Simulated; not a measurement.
## Simulated STM of Nb(110)-(rectangular two-atom cell)-Br, hollow site

Aim: Tersoff-Hamann images and vacuum spectra of Nb(110)-(rectangular two-atom cell)-Br, hollow site.

Calculated with an electronic-structure code; plane-wave DFT, PBE-D3(BJ), built-in PAW, in the first sound run; inputs show where later runs differ.

### 1. The structure

The cell holds 9 atoms: 8 Nb and 1 Br. Cell: a = 4.667 Å, b = 3.300 Å, c = 26.423 Å, α = 90.0°, β = 90.0°, γ = 90.0°. Vacuum lies along c.

### 2. Relaxing the slab

The structure is relaxed first, because levels and dipoles at a surface follow the positions of the outer atoms.

The input, input.yaml:

```yaml
crystal:
  lattice:
    - [4.6669047558, 0.0, 0.0]
    - [0.0, 3.3, 0.0]
    - [0.0, 0.0, 26.4232595255]
  atoms:
    - { symbol: Nb, position: [0.0, 0.0, 0.3216862776] }
    - { symbol: Nb, position: [0.5, 0.5, 0.3216862776] }
    - { symbol: Nb, position: [0.0, 0.5, 0.4099968199] }
    - { symbol: Nb, position: [0.5, 0.0, 0.4099968199] }
    - { symbol: Nb, position: [0.0, 0.0, 0.4983073622] }
    - { symbol: Nb, position: [0.5, 0.5, 0.4983073622] }
    - { symbol: Nb, position: [0.0, 0.5, 0.5866179045] }
    - { symbol: Nb, position: [0.5, 0.0, 0.5866179045] }
    - { symbol: Br, position: [0.84, 0.0, 0.6783137224] }
kpoints:
  mp_grid: { grid: [6, 8, 1] }
hamiltonian:
  xc: pbe
  dispersion: d3bj
scf:
  occupations: { method: fermi_dirac, width: 0.1 }
  convergence: { dr2_threshold: 1.0e-08 }
efield:
  axis: 3
  dipole_correction: true
  ramp_position: 0.97
  ramp_width: 0.06
relax:
  f_tol: 0.015
  max_steps: 90
  constraints: [{ sites: [0, 1, 2, 3] }]
output:
  write_potential: true
  write_density: true
  volumetric_format: npy
```

Run with:

```sh
$ dft run input.yaml --threads 4 --pin off --max-ram 6144MiB --backend cpu --events-out ev --progress --plain --runs-dir out
```

Numbers of over 12 decimals in the logs are rounded to 6 here.

What it wrote:

```text
Engine: dft, x86_64-unknown-linux-gnu
Pseudopotentials: kind: paw
Pseudopotential: Nb, paw, valence charge 13, recommended cutoff 420 eV (normal), Nb.paw
Pseudopotential: Br, paw, valence charge 7, recommended cutoff 420 eV (normal), Br.paw
Functional definition: PBE
  parameter kappa = 0.804
  parameter beta = 0.066725
  exchange = pbe_x(kappa = kappa, mu = beta*pi^2/3)
  correlation = pbe_c(beta = beta)
Crystal: 9 atoms, lattice volume = 406.939 Å³
Basis set: ecut = 420 eV, 8021 PW (Γ), exchange–correlation on 64×48×360 points (8 copies of the dense FFT grid, shifted against one another)
Bands: 67, of which v1, the nominal top of the filled ones, is band 56 counted from 1 (55 counted from 0)
Symmetry: 2 space group operations
Space group: Pm (ITA 6), of the structure as read, at distance tolerance 7.4e-5 Å
k-points: 20 of 48 (time reversal used)
Non-local potential: Nb, projectors of the file, l = 0: 3, l = 1: 2, l = 2: 2, l = 3: 1
Non-local potential: Br, projectors of the file, l = 0: 2, l = 1: 2, l = 2: 2
PAW form: soft (Blöchl's): semilocal exchange-correlation on the pseudo side does not see the compensation charge
PAW one-centre angular grid: Nb, 590 points (default); XC on 64 Gauss nodes
PAW one-centre angular grid: Br, 110 points (default); XC on 64 Gauss nodes
Initial density: superposition of atomic densities (neutral atoms: chi_scale 0, normalization atom), corrected by the library's trained network
Initial wavefunctions: pseudopotential atomic-orbital guess
Functional: x = pbe(κ = 0.804, μ = 0.219515), c = pbe(β = 0.066725)
SCF iter   1: F=—  HF=-39204.819762 eV  |F-HF|=—  |Δ(HF+E_count)|=         —  Δρ=1.02e-2  dr2=1.02e1  ethr=1.77e-3  p=-0.035 e·Å  D=-1.58e-2 V/Å  ΔV_dip=0.42 eV  dr2_dipole=1.99e0  V_vac-E_F(+/−)=5.19/4.77 eV  ⟨swp⟩=9.3  Hψ=6730  notcnv=0
efield: sawtooth ramp at fractional position 0.9700 (set: `efield.ramp_position`, or a place that a band, a saddle search or an elastic batch's reference lends), width 0.0600; the density the first Hamiltonian is built on has a dipole p = -0.035 e·Å; the dipole correction subtracts the counter field D = -1.58e-2 V/Å, which shifts the + side's vacuum level by +0.42 eV against the − side's; the planar-averaged density in the ramp window peaks in size at 2.4e-5 e/Å³
preconditioner: auto → LDOS  [metal: Δε(μ)=0.060 eV  Ē_g=4.057 eV  σ=0.100 eV  W_gap=0.15  n_scr=66 (ndim 8)  ℏωp=12.6 eV  f_vac=0.521  D(μ)=9.27/eV (n_scr^D=52)  β→1.0]
SCF iter   2: F=—  HF=-39204.564224 eV  |F-HF|=—  |Δ(HF+E_count)|=   2.56e-1  Δρ=3.27e-3  dr2=3.18e-1  ethr=1.77e-3  p=-0.015 e·Å  D=-6.56e-3 V/Å  ΔV_dip=0.17 eV  dr2_dipole=2.39e-3  V_vac-E_F(+/−)=4.69/4.51 eV  ⟨swp⟩=3.2  Hψ=1804  notcnv=0
SCF iter   3: F=—  HF=-39204.559725 eV  |F-HF|=—  |Δ(HF+E_count)|=   4.50e-3  Δρ=6.44e-4  dr2=1.09e-2  ethr=2.87e-4  p=-0.018 e·Å  D=-7.96e-3 V/Å  ΔV_dip=0.21 eV  dr2_dipole=1.33e-3  V_vac-E_F(+/−)=4.79/4.58 eV  ⟨swp⟩=1.8  Hψ=1521  notcnv=0
SCF iter   4: F=—  HF=-39204.559993 eV  |F-HF|=—  |Δ(HF+E_count)|=   2.68e-4  Δρ=1.58e-4  dr2=1.65e-4  ethr=9.80e-6  p=-0.019 e·Å  D=-8.41e-3 V/Å  ΔV_dip=0.22 eV  dr2_dipole=1.23e-5  V_vac-E_F(+/−)=4.78/4.56 eV  ⟨swp⟩=2.1  Hψ=1789  notcnv=0
SCF iter   5: F=—  HF=-39204.560015 eV  |F-HF|=—  |Δ(HF+E_count)|=   2.25e-5  Δρ=5.59e-5  dr2=2.78e-5  ethr=1.49e-7  p=-0.019 e·Å  D=-8.56e-3 V/Å  ΔV_dip=0.23 eV  dr2_dipole=4.66e-7  V_vac-E_F(+/−)=4.78/4.56 eV  ⟨swp⟩=3.0  Hψ=2748  notcnv=0
SCF iter   6: F=—  HF=-39204.560060 eV  |F-HF|=—  |Δ(HF+E_count)|=   4.49e-5  Δρ=1.83e-5  dr2=2.12e-6  ethr=2.51e-8  p=-0.019 e·Å  D=-8.57e-3 V/Å  ΔV_dip=0.23 eV  dr2_dipole=2.40e-9  V_vac-E_F(+/−)=4.78/4.56 eV  ⟨swp⟩=2.5  Hψ=2296  notcnv=0
SCF iter   7: F=—  HF=-39204.560264 eV  |F-HF|=—  |Δ(HF+E_count)|=   2.04e-4  Δρ=6.28e-6  dr2=2.57e-7  ethr=1.91e-9  p=-0.019 e·Å  D=-8.61e-3 V/Å  ΔV_dip=0.23 eV  dr2_dipole=6.20e-8  V_vac-E_F(+/−)=4.78/4.56 eV  ⟨swp⟩=3.0  Hψ=2379  notcnv=0
SCF iter   8: F=—  HF=-39204.560264 eV  |F-HF|=—  |Δ(HF+E_count)|=   2.18e-7  Δρ=2.08e-6  dr2=2.48e-8  ethr=2.31e-10  p=-0.019 e·Å  D=-8.60e-3 V/Å  ΔV_dip=0.23 eV  dr2_dipole=7.52e-10  V_vac-E_F(+/−)=4.78/4.56 eV  ⟨swp⟩=3.3  Hψ=2441  notcnv=0
SCF iter   9: F=-39204.560264 eV  HF=-39204.560264 eV  |F-HF|=9.63e-9  |Δ(HF+E_count)|=   3.66e-8  Δρ=7.50e-7  dr2=4.31e-9  ethr=9.01e-12  p=-0.019 e·Å  D=-8.60e-3 V/Å  ΔV_dip=0.23 eV  dr2_dipole=1.15e-12  V_vac-E_F(+/−)=4.78/4.56 eV  ⟨swp⟩=11.1  Hψ=10039  notcnv=0
SCF 1 converged in 9 iterations: F = -39204.560264 eV  dr2 = 4.31e-9
  greatest PAW one-centre occupation: 0.998 electrons in one spin orbital (limit 2), on the Nb atom at site 3 (counted from 0), in its partial waves of l = 0
relax step   1: F+E_penalty+E_count = -39204.56026414 eV  Δ(F+E_penalty+E_count) = +0.000e0 eV  max|allowed force component| = 1.745e0 eV/Å  Δτ_max = 0.0000 Å  (9 SCF iters, accepted)
Initial density: handed on by an earlier stage of this run
Initial wavefunctions: those handed on with the density
iter 1 solved again at ethr=3.31e-4 eV; its pass at ethr=3.10e-3 eV (dr2=3.67e-1 eV) is discarded
SCF iter   1: F=—  HF=-39204.950582 eV  |F-HF|=—  |Δ(HF+E_count)|=         —  Δρ=5.19e-3  dr2=3.99e-1  ethr=3.31e-4  p=-0.019 e·Å  D=-8.60e-3 V/Å  ΔV_dip=0.23 eV  dr2_dipole=1.11e-2  V_vac-E_F(+/−)=4.78/4.55 eV  ⟨swp⟩=1.6  Hψ=4955  notcnv=0
efield: sawtooth ramp at fractional position 0.9700 (set: `efield.ramp_position`, or a place that a band, a saddle search or an elastic batch's reference lends), width 0.0600; the density the first Hamiltonian is built on has a dipole p = -0.019 e·Å; the dipole correction subtracts the counter field D = -8.60e-3 V/Å, which shifts the + side's vacuum level by +0.23 eV against the − side's; the planar-averaged density in the ramp window peaks in size at 1.0e-6 e/Å³
preconditioner: auto → LDOS  [metal: Δε(μ)=0.004 eV  Ē_g=4.146 eV  σ=0.100 eV  W_gap=0.01  n_scr=66 (ndim 8)  ℏωp=12.6 eV  f_vac=0.529  D(μ)=9.95/eV (n_scr^D=56)  β→1.0]
SCF iter   2: F=—  HF=-39204.909157 eV  |F-HF|=—  |Δ(HF+E_count)|=   4.14e-2  Δρ=2.73e-3  dr2=8.56e-2  ethr=3.31e-4  p=0.055 e·Å  D=2.43e-2 V/Å  ΔV_dip=-0.64 eV  dr2_dipole=9.37e-3  V_vac-E_F(+/−)=3.92/4.56 eV  ⟨swp⟩=3.2  Hψ=2428  notcnv=0
SCF iter   3: F=—  HF=-39204.889866 eV  |F-HF|=—  |Δ(HF+E_count)|=   1.93e-2  Δρ=1.06e-3  dr2=2.39e-2  ethr=7.71e-5  p=0.021 e·Å  D=9.44e-3 V/Å  ΔV_dip=-0.25 eV  dr2_dipole=1.47e-3  V_vac-E_F(+/−)=4.31/4.56 eV  ⟨swp⟩=3.0  Hψ=2265  notcnv=0
[...]
SCF iter   7: F=—  HF=-39204.978450 eV  |F-HF|=—  |Δ(HF+E_count)|=   2.00e-4  Δρ=4.10e-6  dr2=7.98e-8  ethr=3.09e-9  p=0.055 e·Å  D=2.46e-2 V/Å  ΔV_dip=-0.65 eV  dr2_dipole=1.63e-9  V_vac-E_F(+/−)=3.91/4.56 eV  ⟨swp⟩=2.9  Hψ=2235  notcnv=0
SCF iter   8: F=—  HF=-39204.978450 eV  |F-HF|=—  |Δ(HF+E_count)|=   1.31e-7  Δρ=1.38e-6  dr2=1.27e-8  ethr=9.01e-12  p=0.055 e·Å  D=2.46e-2 V/Å  ΔV_dip=-0.65 eV  dr2_dipole=1.19e-9  V_vac-E_F(+/−)=3.91/4.56 eV  ⟨swp⟩=11.2  Hψ=10653  notcnv=0
SCF iter   9: F=-39204.978450 eV  HF=-39204.978450 eV  |F-HF|=5.01e-9  |Δ(HF+E_count)|=   2.86e-8  Δρ=4.13e-7  dr2=9.03e-10  ethr=9.01e-12  p=0.055 e·Å  D=2.46e-2 V/Å  ΔV_dip=-0.65 eV  dr2_dipole=1.32e-12  V_vac-E_F(+/−)=3.91/4.56 eV  ⟨swp⟩=9.9  Hψ=8819  notcnv=0
SCF 3 converged in 9 iterations: F = -39204.978450 eV  dr2 = 9.03e-10
  greatest PAW one-centre occupation: 0.998 electrons in one spin orbital (limit 2), on the Nb atom at site 4 (counted from 0), in its partial waves of l = 0
relax step   3: F+E_penalty+E_count = -39204.97844983 eV  Δ(F+E_penalty+E_count) = -9.110e-2 eV  max|allowed force component| = 4.168e-1 eV/Å  Δτ_max = 0.1946 Å  (9 SCF iters, accepted)
[...]
relax step   4: F+E_penalty+E_count = -39204.98778539 eV  Δ(F+E_penalty+E_count) = -9.336e-3 eV  max|allowed force component| = 2.617e-1 eV/Å  Δτ_max = 0.1923 Å  (9 SCF iters, accepted)
[...]
relax step   5: F+E_penalty+E_count = -39205.00991488 eV  Δ(F+E_penalty+E_count) = -2.213e-2 eV  max|allowed force component| = 5.159e-2 eV/Å  Δτ_max = 0.0585 Å  (8 SCF iters, accepted)
SCF iter   1: F=—  HF=-39205.010184 eV  |F-HF|=—  |Δ(HF+E_count)|=         —  Δρ=3.38e-4  dr2=8.06e-4  ethr=3.70e-5  p=0.059 e·Å  D=2.64e-2 V/Å  ΔV_dip=-0.70 eV  dr2_dipole=5.97e-7  V_vac-E_F(+/−)=3.87/4.57 eV  ⟨swp⟩=2.0  Hψ=2290  notcnv=0
efield: sawtooth ramp at fractional position 0.9700 (set: `efield.ramp_position`, or a place that a band, a saddle search or an elastic batch's reference lends), width 0.0600; the density the first Hamiltonian is built on has a dipole p = 0.059 e·Å; the dipole correction subtracts the counter field D = 2.64e-2 V/Å, which shifts the + side's vacuum level by -0.70 eV against the − side's; the planar-averaged density in the ramp window peaks in size at 4.3e-7 e/Å³
preconditioner: auto → LDOS  [metal: Δε(μ)=0.029 eV  Ē_g=4.347 eV  σ=0.100 eV  W_gap=0.07  n_scr=66 (ndim 8)  ℏωp=12.6 eV  f_vac=0.538  D(μ)=9.66/eV (n_scr^D=56)  β→1.0]
SCF iter   2: F=—  HF=-39205.010072 eV  |F-HF|=—  |Δ(HF+E_count)|=   1.12e-4  Δρ=1.31e-4  dr2=1.35e-4  ethr=7.26e-7  p=0.058 e·Å  D=2.57e-2 V/Å  ΔV_dip=-0.68 eV  dr2_dipole=8.05e-11  V_vac-E_F(+/−)=3.89/4.57 eV  ⟨swp⟩=3.0  Hψ=2753  notcnv=0
SCF iter   3: F=—  HF=-39205.010059 eV  |F-HF|=—  |Δ(HF+E_count)|=   1.29e-5  Δρ=4.59e-5  dr2=2.14e-5  ethr=1.22e-7  p=0.059 e·Å  D=2.61e-2 V/Å  ΔV_dip=-0.69 eV  dr2_dipole=6.72e-7  V_vac-E_F(+/−)=3.88/4.57 eV  ⟨swp⟩=2.5  Hψ=2355  notcnv=0
SCF iter   4: F=—  HF=-39205.010103 eV  |F-HF|=—  |Δ(HF+E_count)|=   4.38e-5  Δρ=1.12e-5  dr2=5.52e-7  ethr=1.93e-8  p=0.058 e·Å  D=2.60e-2 V/Å  ΔV_dip=-0.69 eV  dr2_dipole=8.96e-9  V_vac-E_F(+/−)=3.89/4.57 eV  ⟨swp⟩=3.0  Hψ=2414  notcnv=0
SCF iter   5: F=—  HF=-39205.010306 eV  |F-HF|=—  |Δ(HF+E_count)|=   2.03e-4  Δρ=3.26e-6  dr2=4.72e-8  ethr=4.97e-10  p=0.058 e·Å  D=2.60e-2 V/Å  ΔV_dip=-0.69 eV  dr2_dipole=1.81e-9  V_vac-E_F(+/−)=3.89/4.57 eV  ⟨swp⟩=2.6  Hψ=2582  notcnv=0
SCF iter   6: F=-39205.010306 eV  HF=-39205.010306 eV  |F-HF|=2.05e-8  |Δ(HF+E_count)|=   1.32e-7  Δρ=1.01e-6  dr2=3.41e-9  ethr=9.01e-12  p=0.058 e·Å  D=2.60e-2 V/Å  ΔV_dip=-0.69 eV  dr2_dipole=1.35e-10  V_vac-E_F(+/−)=3.89/4.57 eV  ⟨swp⟩=10.9  Hψ=9969  notcnv=0
SCF 6 converged in 6 iterations: F = -39205.010306 eV  dr2 = 3.41e-9
relax step   6: F+E_penalty+E_count = -39205.01030627 eV  Δ(F+E_penalty+E_count) = -3.914e-4 eV  max|allowed force component| = 7.306e-3 eV/Å  Δτ_max = 0.0164 Å  (6 SCF iters, accepted)
NSCF: frozen V_eff on 20 k-points
the search or the solves at the SCF's close seem to have found levels that the self-consistency loop had missed (the run counts 1). By its estimate they hold under 1e-12 electrons; where the run keeps them, the occupations were computed again with them
WARN: The output density's exchange-correlation potential varies sharply where the density is thin. Do not read a vacuum level from v_tot or v_xc, or from such a field of the output density. On a cell that repeats whose density bears no net charge and no dipole along the vacuum's axis use v_es (v_loc + v_h of the components); under efield.dipole_correction with no amplitude use v_es + v_field, which holds any externa [...]
SCF converged after 6 iterations
Free energy (F): -39205.010306 eV
Harris-Foulkes:  -39205.010306 eV  (|F-HF|=2.05e-8)
Internal energy: -39204.687315 eV  (E = F + TS)
E sigma→0 (E₀):  -39204.848811 eV
Entropy (-TS):   -0.322991 eV (-35.888 meV/atom)
Fermi energy:    4.397845 eV
Dipole field:    D = 0.025945 V/Å  (p = 0.058347 e·Å, saw-weighted, corrected)
Work function:   Φ+ = 3.8858 eV   Φ− = 4.5714 eV
Levels:          The Fermi level and band energies are counted from a zero that moves with the ramp; work functions are not
--- Per-component energies (eV) ---
  E_band       = -1973.826895
  E_kinetic    = 3290.130245
  E_local      = -131043.676866  (includes V_loc(G=0)·N_el)
  E_nonlocal   = 1032.863922
  E_hartree    = 63711.000495
  E_xc         = -1666.309300
  E_vxc        = -1803.856148  (∫ρ·V_xc dr)
  E_paw        = -26834.883796  (= ΣΔE_a)
  E_vpaw       = -873.895926  (= ΣTr[D̂ρ^β])
  E_aug_tail   = 0.000053  (compensation charges beyond the density's cutoff)
  E_efield     = 0.000757  (sawtooth field / dipole correction)
  E_vefield    = 2.600847  (∫n·V_field dr)
  E_ewald      = 52311.059844
  E_disp       = -4.872670  (pairwise vdW)
  E_smearing   = -0.322991  (= −TS)
  E_closure    = -0.000000  (closes the sum)
  Σ components = -39205.010306   (vs F -39205.010306, Δ=0.00e0)
--- Forces (eV/Å), atoms counted from 1 ---
  atom   1  Nb    -0.01053510     0.00000000     0.50365540
  atom   2  Nb     0.03703697     0.00000000     0.40527315
  atom   3  Nb    -0.00226662     0.00000000    -0.57123202
  atom   4  Nb    -0.02741713     0.00000000    -0.33719113
  atom   5  Nb     0.00089954     0.00000000    -0.00075843
  atom   6  Nb     0.00146295     0.00000000     0.00187464
  atom   7  Nb    -0.00457345     0.00000000     0.00418262
  atom   8  Nb     0.00102114     0.00000000    -0.00730568
  atom   9  Br     0.00436832     0.00000000     0.00150637
  max |Σ_I F_I| component: 4.92e-6 eV/Å
--- Band table (eV; the first three rows and the last of 20) ---
  k-point 0: bands = [... 52 lower, 4.4209, 4.4734, 4.5306, 4.6761, 4.9683, 5.2874, 5.8403, 6.1437, ... 7 higher]
  k-point 1: bands = [... 52 lower, 4.0280, 4.1780, 4.4226, 4.6358, 4.9923, 5.2714, 5.4235, 5.6912, ... 7 higher]
  k-point 2: bands = [... 52 lower, 3.6570, 3.7643, 4.2736, 4.3473, 4.5561, 4.8968, 5.2268, 5.5970, ... 7 higher]
  k-point 19: bands = [... 52 lower, 4.4375, 4.6766, 4.7280, 4.9647, 5.8558, 6.2097, 6.2364, 6.8741, ... 7 higher]
--- Relaxed structure (6 steps of the walk, 6 accepted, 0 SCFs on fresh bases) ---
  F+E_penalty+E_count = -39205.01030627 eV   max|allowed force component| = 7.306e-3 eV/Å
  atoms:
    - { symbol: Nb, position: [0.0, 0.0, 0.3216862776] }
    - { symbol: Nb, position: [0.5, 0.5, 0.3216862776] }
    - { symbol: Nb, position: [0.0, 0.5, 0.4099968199] }
    - { symbol: Nb, position: [0.5, 0.0, 0.4099968199] }
    - { symbol: Nb, position: [-0.000187091, 0.0, 0.495818] }
    - { symbol: Nb, position: [0.499143, 0.5, 0.497391] }
    - { symbol: Nb, position: [0.00996442, 0.5, 0.583414] }
    - { symbol: Nb, position: [0.492603, 0.0, 0.581943] }
    - { symbol: Br, position: [0.888097, 0.0, 0.660464] }
```

Elapsed: 86 s, on 4 threads of Intel Xeon Platinum 8259CL at 2.50GHz (Skylake/Cascade Lake), shared host; peak memory 1.1 GiB; 5.3 min of CPU time.

This run has no spin polarisation although its electron count is odd.

Step by step:

```csv
step,energy less that of the first step (eV),largest force component (eV/Å)
1,0.0000,1.7448
2,-0.3271,0.8460
3,-0.4182,0.4168
4,-0.4275,0.2617
5,-0.4497,0.0516
6,-0.4500,0.0073
```

The run keeps the 2 symmetry operations that it works with, so distortions that break them were not tested.

The atoms that moved most (Å):

```csv
atom,dx,dy,dz,length
Br9,0.224,0.000,-0.472,0.522
Nb8,-0.035,0.000,-0.124,0.128
Nb7,0.047,0.000,-0.085,0.097
Nb5,-0.001,0.000,-0.066,0.066
Nb6,-0.004,0.000,-0.024,0.025
```

The relaxed structure:

```cif
data_structure
_symmetry_space_group_name_H-M 'P 1'
_symmetry_Int_Tables_number 1
_cell_length_a 4.6669
_cell_length_b 3.3000
_cell_length_c 26.4233
_cell_angle_alpha 90.000
_cell_angle_beta 90.000
_cell_angle_gamma 90.000
_cell_volume 406.94
loop_
_atom_site_label
_atom_site_type_symbol
_atom_site_fract_x
_atom_site_fract_y
_atom_site_fract_z
_atom_site_occupancy
Nb1 Nb 0.00000 0.00000 0.32169 1
Nb2 Nb 0.50000 0.50000 0.32169 1
Nb3 Nb 0.00000 0.50000 0.41000 1
Nb4 Nb 0.50000 0.00000 0.41000 1
Nb5 Nb 0.99981 0.00000 0.49582 1
Nb6 Nb 0.49914 0.50000 0.49739 1
Nb7 Nb 0.00996 0.50000 0.58341 1
Nb8 Nb 0.49260 0.00000 0.58194 1
Br9 Br 0.88810 0.00000 0.66046 1
```

Numbers from this step:

* energy at zero smearing: -39204.8488 eV
* work function, upper face: 3.886 eV
* work function, lower face: 4.571 eV
* dipole along the normal: 0.05835 e·Å
* step between the vacuum levels: -0.6855 eV

The relaxation took 6 steps and lowered the energy by 0.45 eV; the largest force on the free atoms ends at 0.0073 eV/Å.

The work function of the upper face is 3.89 eV.

[end of part 1 of 3]

[Logs are printed without paths, hosts, clocks, repeated set-up lines and the standing remarks that a program may print on its own settings, such as how far it seeks lower states.]

[Hosts, paths, dates, database ids (printed as entryN), source tags and the programs' standing remarks are cut or masked in the printed files.]
